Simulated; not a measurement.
# The germanene bilayer (AB) between two gates, part 3 of 3

Aim: screening and gap of the neutral germanene bilayer (AB) between oppositely charged gates.

Plane-wave DFT, PBE-D3(BJ), built-in PAW.

So far. Step 6 (Gated layer, displacement field 2.71 V/nm): There is no gap.

## Step 7: Gated layer, displacement field 3.62 V/nm

File input.yaml:

```yaml
crystal:
  lattice:
    - [4.0074604463, 0.0, 0.0]
    - [-2.0037302232, 3.4705625512, 0.0]
    - [0.0, 0.0, 38.6845826615]
  atoms:
    - { symbol: Ge, position: [0.6666666667, 0.3333333333, 0.4446215732] }
    - { symbol: Ge, position: [0.3333333333, 0.6666666667, 0.4636558319] }
    - { symbol: Ge, position: [0.0, 0.0, 0.5363441681] }
    - { symbol: Ge, position: [0.6666666667, 0.3333333333, 0.5553784268] }
  periodic: [true, true, false]
  symmetry: { detect: true }
kpoints:
  mp_grid: { grid: [42, 42, 1] }
  band_path:
    path: [[0, 0, 0], [0.5, 0, 0], [0.33333333, 0.33333333, 0], [0, 0, 0]]
    npoints: 16
hamiltonian:
  xc: pbe
  dispersion: d3bj
scf:
  occupations: { method: fermi_dirac, width: 0.02585 }
  convergence: { dr2_threshold: 1.0e-10 }
output:
  forces: true
  eigenvalues: true
  dos: { projected: true, e_range: [-3, 3], de: 0.01 }
  write_potential: true
  write_density: true
  volumetric_format: npy
  elf: true
external_charges:
  - { charge: 0, barrier: 10, axis: 3, height: 24.985, sigma: 0.25 }
  - { charge: -0.027816, axis: 3, height: 26.485, sigma: 0.5 }
  - { charge: 0, barrier: 10, axis: 3, height: 13.7, sigma: 0.25 }
  - { charge: 0.027816, axis: 3, height: 12.2, sigma: 0.5 }
```

Run with:

```bash
$ dft run input.yaml --threads 4 --pin off --max-ram 16384MiB --backend cpu --events-out ev --progress --plain --runs-dir out
```

Numbers of over 12 decimals in the logs are rounded to 6 here.

The log of the run:

```text
[...]
Crystal: 4 atoms, lattice volume = 538.031 Å³
Basis set: ecut = 420 eV, 10569 PW (Γ), exchange–correlation on 54×54×540 points (8 copies of the dense FFT grid, shifted against one another)
Bands: 34, of which v1, the nominal top of the filled ones, is band 28 counted from 1 (27 counted from 0)
Symmetry: 6 space group operations
k-points: 169 of 1764 (time reversal used)
[...]
--- Band table (eV; the first three rows and the last of 169) ---
  k-point 0: bands = [... 24 lower, -4.8322, -4.8322, -4.7690, -4.7690, -3.8652, -3.4090, -2.2819, -0.8901, ... 2 higher]
  k-point 1: bands = [... 24 lower, -4.9815, -4.8600, -4.8488, -4.7699, -3.7212, -3.3176, -2.2807, -0.9327, ... 2 higher]
  k-point 2: bands = [... 24 lower, -5.2942, -5.0359, -4.9268, -4.7867, -3.4275, -3.0952, -2.2773, -1.0339, ... 2 higher]
  k-point 168: bands = [... 24 lower, -8.2609, -8.2099, -5.1564, -4.6264, -4.5655, -3.9269, 0.2668, 0.3950, ... 2 higher]
[key lines of the parts left out:]
SCF converged after 12 iterations
Free energy (F): -17178.930064 eV
Fermi energy:    -4.488940 eV
```

It took 2.2 min on 4 threads of Arm Neoverse V1, shared host; peak memory 2.3 GiB; 8.7 min of CPU time.

Running mean over a fixed 2.7 Å (it still follows the layers) of the planar mean; beyond a gate it holds the 10 eV model barrier. Table of electron's electrostatic potential energy less the Fermi level by z:

```
z (Å)  electron's electrostatic potential energy less the Fermi level (eV)
    4                                                                 13.1
    6                                                                 13.1
    8                                                                 13.1
   10                                                                 13.1
   12                                                                 13.2
   14                                                                 7.65
   16                                                                0.537
   18                                                                -4.30
   20                                                                -2.32
   22                                                                -2.69
   24                                                                 6.17
   26                                                                 14.3
   28                                                                 15.8
   30                                                                 15.8
   32                                                                 15.8
   34                                                                 15.8
```

There is no gap.

## Step 8: Gated layer, displacement field -1.81 V/nm

input.yaml, as its differences from that of step 7:

```diff
@@ -33,4 +33,4 @@
   - { charge: 0, barrier: 10, axis: 3, height: 24.985, sigma: 0.25 }
-  - { charge: -0.027816, axis: 3, height: 26.485, sigma: 0.5 }
+  - { charge: 0.013908, axis: 3, height: 26.485, sigma: 0.5 }
   - { charge: 0, barrier: 10, axis: 3, height: 13.7, sigma: 0.25 }
-  - { charge: 0.027816, axis: 3, height: 12.2, sigma: 0.5 }
+  - { charge: -0.013908, axis: 3, height: 12.2, sigma: 0.5 }
```

The log of the run:

```text
[...]
Crystal: 4 atoms, lattice volume = 538.031 Å³
Basis set: ecut = 420 eV, 10569 PW (Γ), exchange–correlation on 54×54×540 points (8 copies of the dense FFT grid, shifted against one another)
Bands: 34, of which v1, the nominal top of the filled ones, is band 28 counted from 1 (27 counted from 0)
Symmetry: 6 space group operations
k-points: 169 of 1764 (time reversal used)
[...]
--- Band table (eV; the first three rows and the last of 169) ---
  k-point 0: bands = [... 24 lower, -4.8164, -4.8164, -4.7702, -4.7702, -3.8560, -3.4007, -2.2690, -0.8820, ... 2 higher]
  k-point 1: bands = [... 24 lower, -4.9702, -4.8471, -4.8453, -4.7681, -3.7119, -3.3094, -2.2680, -0.9247, ... 2 higher]
  k-point 2: bands = [... 24 lower, -5.2846, -5.0306, -4.9160, -4.7828, -3.4179, -3.0870, -2.2651, -1.0263, ... 2 higher]
  k-point 168: bands = [... 24 lower, -8.2408, -8.2153, -5.1474, -4.6038, -4.5734, -3.9216, 0.3101, 0.3744, ... 2 higher]
[key lines of the parts left out:]
SCF converged after 12 iterations
Free energy (F): -17178.956163 eV
Fermi energy:    -4.482938 eV
```

Run time: 2.2 min. Hardware: 4 threads; peak memory 2.3 GiB; 8.6 min of CPU time.

The density of states has structure finer than the step of the table below, so its rows give means over 0.2 eV, whole bins alone (the curve runs from -3 to 1.99 eV). Peaks (eV: height): -2.83: 4.74, -2.01: 3.93, -1.21: 8.06, -1.09: 4.01, -0.77: 4.54, 0.44: 3.78, 1.96: 3.33.

Table of density of states by energy, zero at the Fermi level; means over each step:

energy (eV), density of states (states/eV a cell) and a bar:
```
     -2.8       4.06 ##############################
     -2.6       2.29 ################
     -2.4       1.57 ##########
     -2.2       2.19 ###############
     -2.0       2.97 #####################
     -1.8       2.73 ###################
     -1.6       2.57 ##################
     -1.4       1.94 #############
     -1.2       3.28 ########################
     -1.0       2.82 ####################
     -0.8       3.58 ##########################
     -0.6       2.53 ##################
     -0.4       1.85 ############
     -0.2       0.89 #####
      0.0       0.33 
      0.2       1.02 ######
      0.4       2.38 #################
      0.6       1.49 #########
      0.8       1.23 #######
      1.0       1.94 #############
      1.2       2.22 ###############
      1.4       1.81 ############
      1.6       1.72 ###########
      1.8       1.87 ############
```

There is no gap.

## Step 9: The series together

This step: plane-wave DFT, PBE-D3(BJ), built-in PAW; response to a displacement field between two gates.

The potential behind each gate is read from every run and counted from the uncharged case.

This step gave:

* electrostatic distance between the gates: 7.477 Å
* geometric distance between the gates: 14.28 Å

Electron's potential behind the upper gate less behind the lower, less the value without field. The step of the electron's potential energy between the gates by displacement field D/eps0:

```
displacement field D/eps0 (V/nm)  step of the electron's potential energy between the gates (eV)
                           -1.81                                                           -1.35
                            0.00                                                               0
                            0.90                                                           0.677
                            1.81                                                            1.35
                            2.71                                                            2.03
                            3.62                                                            2.71
```

By hand: 3.62 V/nm over the 14.28 Å between the sheets would give 5.17 V in vacuum; the run has 2.71 V, as over 7.48 Å.

## Step 10: A changed input

This step: plane-wave DFT, PBE-D3(BJ), built-in PAW.

A run with a changed input: it repeats the earlier run at 0.905 V/nm with scf.mixing.preconditioner to local_kerker, scf.occupations.width from 0.02585 removed, scf.occupations.method from fermi_dirac to tetrahedron_uncorrected and scf.n_extra_bands to 16.

input.yaml, the sections that differ from step 8:

```yaml
scf:
  occupations: { method: tetrahedron_uncorrected }
  convergence: { dr2_threshold: 1.0e-10 }
  mixing: { preconditioner: local_kerker }
  n_extra_bands: 16
output:
  forces: true
  eigenvalues: true
  write_potential: true
  write_density: true
  volumetric_format: npy
external_charges:
  - { charge: 0, barrier: 10, axis: 3, height: 24.985, sigma: 0.25 }
  - { charge: -0.006954, axis: 3, height: 26.485, sigma: 0.5 }
  - { charge: 0, barrier: 10, axis: 3, height: 13.7, sigma: 0.25 }
  - { charge: 0.006954, axis: 3, height: 12.2, sigma: 0.5 }
# crystal, kpoints, hamiltonian: as in step 8
```

The log of the run:

```text
[...]
Crystal: 4 atoms, lattice volume = 538.031 Å³
Basis set: ecut = 420 eV, 10569 PW (Γ), exchange–correlation on 54×54×540 points (8 copies of the dense FFT grid, shifted against one another)
Bands: 44, of which v1, the nominal top of the filled ones, is band 28 counted from 1 (27 counted from 0)
Symmetry: 6 space group operations
k-points: 169 of 1764 (time reversal used)
[...]
SCF iter  15: F=-17178.962109 eV  HF=-17178.962109 eV  |F-HF|=2.96e-9  |Δ(HF+E_count)|=   1.07e-9  Δρ=4.67e-8  dr2=3.03e-11  ethr=1.00e-12  ⟨swp⟩=19.5  Hψ=62053  notcnv=0
SCF 1 converged in 15 iterations: F = -17178.962109 eV  dr2 = 3.03e-11
[...]
SCF converged after 15 iterations
Free energy (F): -17178.962109 eV
[...]
Internal energy: -17178.962109 eV  (E = F + TS)
E sigma→0 (E₀):  -17178.962109 eV
Fermi energy:    -4.499597 eV
[...]
--- Forces (eV/Å), atoms and charges each counted from 1 ---
  atom   1  Ge    -0.00000000     0.00000000     0.00910195
  atom   2  Ge     0.00000000     0.00000000    -0.00465850
  atom   3  Ge     0.00000000     0.00000000     0.00893905
  atom   4  Ge     0.00000000    -0.00000000    -0.01169890
  external charge   1     0.00000000     0.00000000     0.01357470
  external charge   2     0.00000000     0.00000000    -0.00031492
  external charge   3     0.00000000     0.00000000    -0.01525701
  external charge   4     0.00000000     0.00000000     0.00031418
  max |Σ_I F_I| component, the external charges' with the atoms': 5.39e-7 eV/Å
--- Band table (eV; the first three rows and the last of 169) ---
  k-point 0: bands = [... 24 lower, -4.8124, -4.8124, -4.7720, -4.7720, -3.8544, -3.3994, -2.2663, -0.8808, ... 12 higher]
  k-point 1: bands = [... 24 lower, -4.9681, -4.8452, -4.8444, -4.7686, -3.7103, -3.3081, -2.2654, -0.9236, ... 12 higher]
  k-point 2: bands = [... 24 lower, -5.2830, -5.0300, -4.9140, -4.7826, -3.4162, -3.0856, -2.2627, -1.0252, ... 12 higher]
  k-point 168: bands = [... 24 lower, -8.2330, -8.2211, -5.1456, -4.5950, -4.5806, -3.9207, 0.3286, 0.3603, ... 12 higher]
```

Wall time 2.5 min (4 threads); peak memory 2.8 GiB.

This step gave:

```yaml
potential_beyond_the_upper_barrier_and_gate_less_the_barrier_from_the_fermi_level: 4.838 eV
```

Electronic bands along the path, in eV, zero at the Fermi level:

```
  point  band 25  band 26  band 27  band 28  band 29  band 30  band 31  band 32
      Γ    -0.31    -0.31    -0.27    -0.27     0.65     1.10     2.23     3.62
halfway    -2.90    -1.44    -1.15    -1.04     1.32     2.01     2.31     3.59
      M    -2.09    -1.87    -1.64    -0.89     0.18     0.91     1.95     2.65
halfway    -3.27    -2.85    -1.23    -0.67     0.49     1.04     3.53     3.67
      K    -3.73    -3.72    -0.65    -0.10    -0.08     0.58     4.83     4.86
halfway    -2.76    -2.14    -1.86    -0.91     1.82     2.16     3.34     3.85
      Γ    -0.31    -0.31    -0.27    -0.27     0.65     1.10     2.23     3.62
```

```
                                                                                quantity  this run  earlier run  difference
potential beyond the upper barrier and gate, less the barrier, from the Fermi level (eV)     4.838        4.820       0.018
```

It moves by +0.0176 eV.

Of the bands kept, 2 cross the Fermi level on this path.

## Step 11: Varying the input: scf.n_extra_bands = 32

Another changed input: it repeats the earlier run at 0.905 V/nm with scf.n_extra_bands to 32.

input.yaml, as its differences from that of step 10:

```diff
@@ -21,6 +21,5 @@
 scf:
-  occupations: { method: tetrahedron_uncorrected }
+  occupations: { method: fermi_dirac, width: 0.02585 }
   convergence: { dr2_threshold: 1.0e-10 }
-  mixing: { preconditioner: local_kerker }
-  n_extra_bands: 16
+  n_extra_bands: 32
 output:
```

The log of the run:

```text
[...]
Crystal: 4 atoms, lattice volume = 538.031 Å³
Basis set: ecut = 420 eV, 10569 PW (Γ), exchange–correlation on 54×54×540 points (8 copies of the dense FFT grid, shifted against one another)
Bands: 60, of which v1, the nominal top of the filled ones, is band 28 counted from 1 (27 counted from 0)
Symmetry: 6 space group operations
k-points: 169 of 1764 (time reversal used)
[...]
SCF iter  13: F=-17178.962687 eV  HF=-17178.962687 eV  |F-HF|=2.51e-10  |Δ(HF+E_count)|=  4.00e-10  Δρ=1.08e-8  dr2=6.23e-13  ethr=1.00e-12  ⟨swp⟩=9.3  Hψ=42975  notcnv=0
SCF 1 converged in 13 iterations: F = -17178.962687 eV  dr2 = 6.23e-13
[...]
SCF converged after 13 iterations
an eigenvalue changed by more than its tolerance at an iteration that met the thresholds in force, so the SCF went on 1 time: the last check found none over its tolerance
Free energy (F): -17178.962687 eV
[...]
Internal energy: -17178.961843 eV  (E = F + TS)
E sigma→0 (E₀):  -17178.962265 eV
Entropy (-TS):   -0.000843 eV (-0.211 meV/atom)
Fermi energy:    -4.481521 eV
[...]
--- Forces (eV/Å), atoms and charges each counted from 1 ---
  atom   1  Ge    -0.00000000     0.00000000     0.00944204
  atom   2  Ge     0.00000000    -0.00000000    -0.00386035
  atom   3  Ge     0.00000000    -0.00000000     0.00796127
  atom   4  Ge     0.00000000    -0.00000000    -0.01185741
  external charge   1     0.00000000     0.00000000     0.01357248
  external charge   2     0.00000000     0.00000000    -0.00031492
  external charge   3     0.00000000     0.00000000    -0.01525703
  external charge   4     0.00000000     0.00000000     0.00031418
  max |Σ_I F_I| component, the external charges' with the atoms': 2.51e-7 eV/Å
--- Band table (eV; the first three rows and the last of 169) ---
  k-point 0: bands = [... 24 lower, -4.8119, -4.8119, -4.7711, -4.7711, -3.8537, -3.3988, -2.2658, -0.8800, ... 28 higher]
  k-point 1: bands = [... 24 lower, -4.9674, -4.8445, -4.8438, -4.7678, -3.7096, -3.3075, -2.2649, -0.9228, ... 28 higher]
  k-point 2: bands = [... 24 lower, -5.2823, -5.0293, -4.9133, -4.7819, -3.4156, -3.0850, -2.2622, -1.0244, ... 28 higher]
  k-point 168: bands = [... 24 lower, -8.2327, -8.2200, -5.1452, -4.5945, -4.5792, -3.9204, 0.3289, 0.3611, ... 28 higher]
```

Elapsed: 4.6 min, on 4 threads; peak memory 3.9 GiB.

This step gave:

| Quantity | Value |
| --- | --- |
| energy at zero smearing | -17178.9623 eV |
| potential beyond the upper barrier and gate, less the barrier, from the Fermi level | 4.820 eV |

The electronic bands at the labelled points (eV, zero at the Fermi level):

```
  point  band 25  band 26  band 27  band 28  band 29  band 30  band 31  band 32
      Γ    -0.33    -0.33    -0.29    -0.29     0.63     1.08     2.22     3.60
halfway    -2.92    -1.45    -1.16    -1.06     1.30     1.99     2.29     3.57
      M    -2.10    -1.88    -1.66    -0.91     0.16     0.90     1.94     2.63
halfway    -3.29    -2.87    -1.25    -0.69     0.47     1.02     3.51     3.65
      K    -3.75    -3.74    -0.66    -0.11    -0.10     0.56     4.81     4.84
halfway    -2.78    -2.16    -1.88    -0.93     1.80     2.14     3.32     3.83
      Γ    -0.33    -0.33    -0.29    -0.29     0.63     1.08     2.22     3.60
```

```
                                                                                quantity  this run  earlier run  difference
potential beyond the upper barrier and gate, less the barrier, from the Fermi level (eV)     4.820        4.820           0
```

Nothing in the table moves by 0.01 in its unit. The run took 13 SCF cycles against 12.

Of the bands kept, 2 cross the Fermi level on this path.

## Step 12: Outcome

- gap with uncharged gates: none
- electrostatic distance between the gates: 7.48 Å
- geometric distance between the gates: 14.3 Å
- gap at 3.62 V/nm: none

**Reading.** The stack has no gap, with or without a field of 3.6 V/nm. The layers screen the field: the voltage is that of a vacuum gap 6.8 Å narrower than the real distance. The gates are charged sheets behind model barriers, not atoms. Gaps are the smaller of those on the path and on the mesh; band edges between these points would make them smaller still. Spin-orbit coupling is left out.

[Logs are printed without paths, hosts, clocks, repeated set-up lines and the standing remarks that a program may print on its own settings, such as how far it seeks lower states.]

[Hosts, paths, dates, database ids (printed as entryN), source tags and the programs' standing remarks are cut or masked in the printed files.]

[Maps of the electrostatic potential energy from the program leave out the sawtooth potential of an applied field or a dipole correction, so their vacuum need not be flat; planar profiles and work functions include it.]
